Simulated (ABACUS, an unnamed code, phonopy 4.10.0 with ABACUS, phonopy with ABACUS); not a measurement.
# TlSi (Pm-3m): what a setting does to phonons from forces, part 2 of 2

Wanted: convergence of finite-displacement phonons of TlSi (Pm-3m).

ABACUS 3.10.1; DFT PBEsol, scalar-relativistic, plane waves, PseudoDojo norm-conserving pseudopotentials (first level; the others are named where they enter).

So far, highest optical zone-centre mode (no LO-TO term) (cm⁻¹): step 5 (from forces to phonons, k mesh 4×4×4) 176.

The structure was built from a prototype and need not be the compound's stable phase.

In doubt: a PseudoDojo file used here is known to give poor structures and forces (phonopy 4.10.0 with ABACUS), so the values of those runs are not to be relied on.

## 9. Forces on displaced atoms, k mesh 9×9×9

No relaxation ended before, so this is the starting cell.

Contents of forces.py:

```python
import os
import numpy as np
from ase.io import read, write
import re
import subprocess
from ase.calculators.calculator import Calculator, all_changes
from ase.data import atomic_masses, atomic_numbers
from ase.units import Bohr, GPa
from glob import glob

INPUT = """INPUT_PARAMETERS
calculation scf
basis_type pw
dft_functional pbesol
ecutwfc 54.0
pseudo_dir ../pseudo
smearing_method fd
smearing_sigma 0.00735
scf_thr 1e-10
scf_nmax 200
mixing_type broyden
mixing_beta 0.5
symmetry 1
cal_force 1
cal_stress 0
"""
KPT = "K_POINTS\n0\nGamma\n9 9 9 0 0 0\n"


class Abacus(Calculator):
    implemented_properties = ['energy', 'free_energy', 'forces', 'stress']

    def calculate(self, atoms=None, properties=None, system_changes=all_changes):
        super().calculate(atoms, properties, system_changes)
        a, d = self.atoms, self.directory
        elements = list(dict.fromkeys(a.symbols))
        stru = 'ATOMIC_SPECIES\n' + ''.join(f'{e} {atomic_masses[atomic_numbers[e]]:.4f} {e}.upf\n' for e in elements)
        stru += f'\nLATTICE_CONSTANT\n{1 / Bohr:.10f}\n\nLATTICE_VECTORS\n' + ''.join('%.10f %.10f %.10f\n' % tuple(v) for v in a.cell)
        stru += '\nATOMIC_POSITIONS\nDirect\n'
        for e in elements:
            x = a.get_scaled_positions(wrap=False)[a.symbols == e]
            stru += f'\n{e}\n0.0\n{len(x)}\n' + ''.join('%.10f %.10f %.10f 1 1 1\n' % tuple(v) for v in x)
        os.makedirs(d, exist_ok=True)
        for name, text in (('INPUT', INPUT), ('KPT', KPT), ('STRU', stru)):
            open(f'{d}/{name}', 'w').write(text)
        subprocess.run('abacus > abacus.out', shell=True, cwd=d, check=True)
        log = open(f'{d}/OUT.ABACUS/running_scf.log').read()
        if 'convergence has not been achieved' in log:
            raise RuntimeError('SCF not converged')
        rows = lambda head, n, k: np.array([l.split()[-3:] for l in log.split(head)[-1].split('\n') if len(l.split()) == k and re.search(r'\d\.\d', l)][:n], float)
        self.results['energy'] = self.results['free_energy'] = float(re.findall(r'!FINAL_ETOT_IS\s+(\S+)', log)[-1])
        self.results['forces'] = rows('TOTAL-FORCE (eV/Angstrom)', len(a), 4)
        if 'TOTAL-STRESS' in log:
            self.results['stress'] = -rows('TOTAL-STRESS (KBAR)', 3, 3).flat[[0, 4, 8, 5, 2, 1]] * 0.1 * GPa


def calculator(label):
    return Abacus(directory=label)

forces = []
for name in sorted(glob('POSCAR-*')):
    atoms = read(name, format='vasp')
    atoms.calc = calculator(name.replace('POSCAR', 'disp'))
    forces.append(atoms.get_forces())
    print(name, 'energy', round(atoms.get_potential_energy(), 6), 'eV  largest force', round(float(abs(forces[-1]).max()), 5), 'eV/A', flush=True)
np.save('forces.npy', np.array(forces))
```

Contents of POSCAR:

```
Si Tl
 1.0000000000000000
     3.4705003600000000    0.0000000000000000    0.0000000000000000
     0.0000000000000000    3.4705003600000000    0.0000000000000000
     0.0000000000000000    0.0000000000000000    3.4705003600000000
 Si  Tl 
   1   1
Direct
  0.0000000000000000  0.0000000000000000  0.0000000000000000
  0.5000000000000000  0.5000000000000000  0.5000000000000000
```

Contents of displace.py:

```python
import phonopy
from phonopy.interface.calculator import read_crystal_structure, write_supercells_with_displacements

cell, info = read_crystal_structure('POSCAR', interface_mode='vasp')
ph = phonopy.Phonopy(cell, supercell_matrix=[1, 1, 1], primitive_matrix='P')
ph.generate_displacements(distance=0.02)
write_supercells_with_displacements('vasp', ph.supercell, ph.supercells_with_displacements)
ph.save('phonopy_disp.yaml')
print(len(ph.supercells_with_displacements), 'displaced supercells of', len(ph.supercell), 'atoms')
```

Launch:

```sh
$ python displace.py
$ OMP_NUM_THREADS=2 python forces.py
```

Log:

```text
Info: Local MPI proc number: 1,OpenMP thread number: 2,Total thread number: 2,Local thread limit: 80
POSCAR-001 energy -1765.38899 eV  largest force 0.03944 eV/A
Info: Local MPI proc number: 1,OpenMP thread number: 2,Total thread number: 2,Local thread limit: 80
POSCAR-002 energy -1765.38899 eV  largest force 0.03942 eV/A
```

The largest force component is 0.039 eV/Å.

## 10. From forces to phonons, k mesh 9×9×9

Contents of phonons.py:

```python
import numpy as np
import phonopy

ph = phonopy.load('phonopy_disp.yaml', produce_fc=False, is_nac=False)
f = np.load('forces.npy')
ph.forces = f - f.mean(axis=1, keepdims=True)
ph.produce_force_constants()
ph.symmetrize_force_constants()
ph.run_qpoints([[0, 0, 0]])
print('THz', np.round(ph.qpoints.frequencies[0], 3))
ph.set_irreps([0, 0, 0], degeneracy_tolerance=0.05)
ph.show_irreps()
```

Launch:

```sh
$ python phonons.py
```

Log:

```text
THz [-0.    -0.     0.     4.417  4.417  4.417]

-------------------------------
  Irreducible representations
-------------------------------
q-point: [0. 0. 0.]
Point group: m-3m
Point group at q-point: m-3m

Original rotation matrices:

     1         2         3         4         5         6
 --------  --------  --------  --------  --------  --------
  1  0  0  -1  0  0   0 -1  0   0  1  0  -1  0  0   1  0  0
  0  1  0   0 -1  0   1  0  0  -1  0  0   0 -1  0   0  1  0
  0  0  1   0  0 -1   0  0  1   0  0 -1   0  0  1   0  0 -1

     7         8         9        10        11        12
 --------  --------  --------  --------  --------  --------
[...]
13        14        15        16        17        18
 --------  --------  --------  --------  --------  --------
[...]
37        38        39        40        41        42
[...]
43        44        45        46        47        48
[...]
Transformation matrix:

 1.000  0.000  0.000
 0.000  1.000  0.000
 0.000  0.000  1.000

[...]
C4        S4       C4^2       sgh       C2        sgd
[...]
C4^2       sgh       C2        sgd       C3        S6
[...]
C2        sgd       C3        S6        C4        S4
[...]
C3        S6        C2        sgd       C3        S6
[...]
C4        S4        C3        S6        C4        S4
[...]
C3        S6        C2        sgd       C3        S6
 --------  --------  --------  --------  --------  --------
[...]
C2        sgd       C3        S6        C4        S4
 --------  --------  --------  --------  --------  --------
[...]
0  0 -1   0  0  1   0  0 -1   0  0  1   0  0 -1   0  0  1
  0 -1  0   0  1  0  -1  0  0   1  0  0   0  1  0   0 -1  0

Character table:

  1 (  -0.000): T1u
    ( 3,   0.0) ( 3, 180.0) ( 1,   0.0) ( 1, 180.0) ( 1, 180.0) ( 1,   0.0)
    ( 1,   0.0) ( 1, 180.0) ( 1, 180.0) ( 1,   0.0) ( 1, 180.0) ( 1,   0.0)
    ( 1, 180.0) ( 1,   0.0) ( 1, 180.0) ( 1,   0.0) ( 0,   0.0) ( 0,   0.0)
[...]
4 (   4.417): T1u
[...]
( 0,   0.0) ( 0,   0.0) ( 1, 180.0) ( 1,   0.0) ( 0,   0.0) ( 0,   0.0)
    ( 1, 180.0) ( 1,   0.0) ( 0,   0.0) ( 0,   0.0) ( 1,   0.0) ( 1, 180.0)
```

The highest optical mode goes from 176 cm⁻¹ in the first run to 147 cm⁻¹ in the same cell.

## 11. Side by side: ABACUS PBEsol PseudoDojo 54, k 4x4x4 and ABACUS PBEsol PseudoDojo 54, k 9x9x9

Numbers from this step:

* root-mean-square difference: 29.15 cm⁻¹
* largest difference: 29.15 cm⁻¹

Optical modes, paired by symmetry label. Frequencies side by side, by row:

```
q (reciprocal lattice)  mode  ABACUS PBEsol PseudoDojo 54, k 4x4x4 (cm⁻¹)  ABACUS PBEsol PseudoDojo 54, k 9x9x9 (cm⁻¹)
                 0 0 0     4                                        176.5                                        147.3
                 0 0 0     5                                        176.5                                        147.3
                 0 0 0     6                                        176.5                                        147.3
```

The largest difference on the solved modes is 29.1 cm⁻¹, 17 % of the first level's highest frequency, on a mode that goes from 176 to 147 cm⁻¹.

## 12. Forces on displaced atoms, k mesh 12×12×12

No relaxation ended before, so this is the starting cell.

Edit forces.py of step 9 so:

```diff
@@ -26,3 +26,3 @@
 """
-KPT = "K_POINTS\n0\nGamma\n9 9 9 0 0 0\n"
+KPT = "K_POINTS\n0\nGamma\n12 12 12 0 0 0\n"
```

POSCAR is that of step 9.

displace.py is that of step 9.

Launch:

```sh
$ python displace.py
$ OMP_NUM_THREADS=2 python forces.py
```

Log:

```text
Info: Local MPI proc number: 1,OpenMP thread number: 2,Total thread number: 2,Local thread limit: 80
POSCAR-001 energy -1765.390556 eV  largest force 0.04308 eV/A
Info: Local MPI proc number: 1,OpenMP thread number: 2,Total thread number: 2,Local thread limit: 80
POSCAR-002 energy -1765.390556 eV  largest force 0.04308 eV/A
```

The largest force component is 0.043 eV/Å.

## 13. Force constants by phonopy, k mesh 12×12×12

phonons.py is that of step 10.

Launch:

```sh
$ python phonons.py
```

Log:

```text
THz [-0.    -0.     0.     4.617  4.617  4.617]

-------------------------------
  Irreducible representations
-------------------------------
q-point: [0. 0. 0.]
Point group: m-3m
Point group at q-point: m-3m

Original rotation matrices:

     1         2         3         4         5         6
 --------  --------  --------  --------  --------  --------
  1  0  0  -1  0  0   0 -1  0   0  1  0  -1  0  0   1  0  0
  0  1  0   0 -1  0   1  0  0  -1  0  0   0 -1  0   0  1  0
  0  0  1   0  0 -1   0  0  1   0  0 -1   0  0  1   0  0 -1

     7         8         9        10        11        12
 --------  --------  --------  --------  --------  --------
[...]
13        14        15        16        17        18
 --------  --------  --------  --------  --------  --------
[...]
37        38        39        40        41        42
[...]
43        44        45        46        47        48
[...]
Transformation matrix:

 1.000  0.000  0.000
 0.000  1.000  0.000
 0.000  0.000  1.000

[...]
C4        S4       C4^2       sgh       C2        sgd
[...]
C4^2       sgh       C2        sgd       C3        S6
[...]
C2        sgd       C3        S6        C4        S4
[...]
C3        S6        C2        sgd       C3        S6
[...]
C4        S4        C3        S6        C4        S4
[...]
C3        S6        C2        sgd       C3        S6
 --------  --------  --------  --------  --------  --------
[...]
C2        sgd       C3        S6        C4        S4
 --------  --------  --------  --------  --------  --------
[...]
0  0 -1   0  0  1   0  0 -1   0  0  1   0  0 -1   0  0  1
  0 -1  0   0  1  0  -1  0  0   1  0  0   0  1  0   0 -1  0

Character table:

  1 (  -0.000): T1u
    ( 3,   0.0) ( 3, 180.0) ( 1,   0.0) ( 1, 180.0) ( 1, 180.0) ( 1,   0.0)
    ( 1,   0.0) ( 1, 180.0) ( 1, 180.0) ( 1,   0.0) ( 1, 180.0) ( 1,   0.0)
    ( 1, 180.0) ( 1,   0.0) ( 1, 180.0) ( 1,   0.0) ( 0,   0.0) ( 0,   0.0)
[...]
4 (   4.617): T1u
[...]
( 0,   0.0) ( 0,   0.0) ( 1, 180.0) ( 1,   0.0) ( 0,   0.0) ( 0,   0.0)
    ( 1, 180.0) ( 1,   0.0) ( 0,   0.0) ( 0,   0.0) ( 1,   0.0) ( 1, 180.0)
```

The highest optical mode goes from 176 cm⁻¹ in the first run to 154 cm⁻¹ in the same cell.

## 14. Side by side: ABACUS PBEsol PseudoDojo 54, k 4x4x4 and ABACUS PBEsol PseudoDojo 54, k 12x12x12

Numbers from this step:

| Property | Result |
| --- | --- |
| root-mean-square difference | 22.49 cm⁻¹ |
| largest difference | 22.49 cm⁻¹ |

Optical modes, paired by symmetry label. Frequencies side by side, by row:

```
q (reciprocal lattice)  mode  ABACUS PBEsol PseudoDojo 54, k 4x4x4 (cm⁻¹)  ABACUS PBEsol PseudoDojo 54, k 12x12x12 (cm⁻¹)
                 0 0 0     4                                        176.5                                             154
                 0 0 0     5                                        176.5                                             154
                 0 0 0     6                                        176.5                                             154
```

The largest difference on the solved modes is 22.5 cm⁻¹, 13 % of the first level's highest frequency, on a mode that goes from 176 to 154 cm⁻¹.

## 15. All levels side by side

Results are set side by side.

Optical modes at the zone centre, no LO-TO term. Levels:

```
                                  level  volume (Å³/atom)  highest (cm⁻¹)  median (cm⁻¹)  lowest optical (cm⁻¹)  imaginary modes
   ABACUS PBEsol PseudoDojo 54, k 4x4x4              20.9           176.5          176.5                  176.5                0
   ABACUS PBEsol PseudoDojo 54, k 6x6x6              20.9           134.6          134.6                  134.6                0
   ABACUS PBEsol PseudoDojo 54, k 9x9x9              20.9           147.3          147.3                  147.3                0
ABACUS PBEsol PseudoDojo 54, k 12x12x12              20.9             154            154                    154                0
```

The highest mode spans 134.6 to 176.5 cm⁻¹ over the rows.

## 16. What came out

```json
{
  "highest and lowest optical mode, ABACUS PBEsol PseudoDojo 54, k 4x4x4": "176 and 176 cm⁻¹",
  "highest and lowest optical mode, ABACUS PBEsol PseudoDojo 54, k 6x6x6": "135 and 135 cm⁻¹",
  "highest and lowest optical mode, ABACUS PBEsol PseudoDojo 54, k 9x9x9": "147 and 147 cm⁻¹",
  "highest and lowest optical mode, ABACUS PBEsol PseudoDojo 54, k 12x12x12": "154 and 154 cm⁻¹",
  "highest optical zone-centre mode (no LO-TO term) (first level)": "176.5 cm⁻¹"
}
```

**Reading.** No other member stays within 2 cm⁻¹ of the first run. With ABACUS PBEsol the optical modes of TlSi at the zone centre lie at 176 cm⁻¹, so it is stable at Γ. No row of the table has an imaginary mode at the zone centre; other wavevectors were not solved. Against the first run, k 12x12x12 comes nearest (22.5 cm⁻¹ at most) and k 6x6x6 is farthest (41.9 cm⁻¹). The first run is the reference of this series, not a converged limit; all members share the starting cell, since no relaxation ended. These are harmonic frequencies in the cell as listed, which was not relaxed: anharmonic shifts and linewidths are left out, and soft modes can hang on that cell. Spin-orbit coupling is left out, which can matter for the heavy elements here. In a metal the frequencies hang on the k mesh and the smearing, most of all near Kohn anomalies. The runs are without spin polarisation, although the cell has an odd electron count or an open d or f shell, so a magnetic state was not tested. The unnamed code's run uses PAW files made for PBE under another functional. The structure is a hypothetical one, built on a prototype.

[Host names and launcher messages were left out of these logs when they were recorded.]

[Logs are printed without paths, hosts, clocks, repeated set-up lines and the standing remarks that a program may print on its own settings, such as how far it seeks lower states.]

[Hosts, paths, dates, database ids (printed as entryN), source tags and the programs' standing remarks are cut or masked in the printed files.]
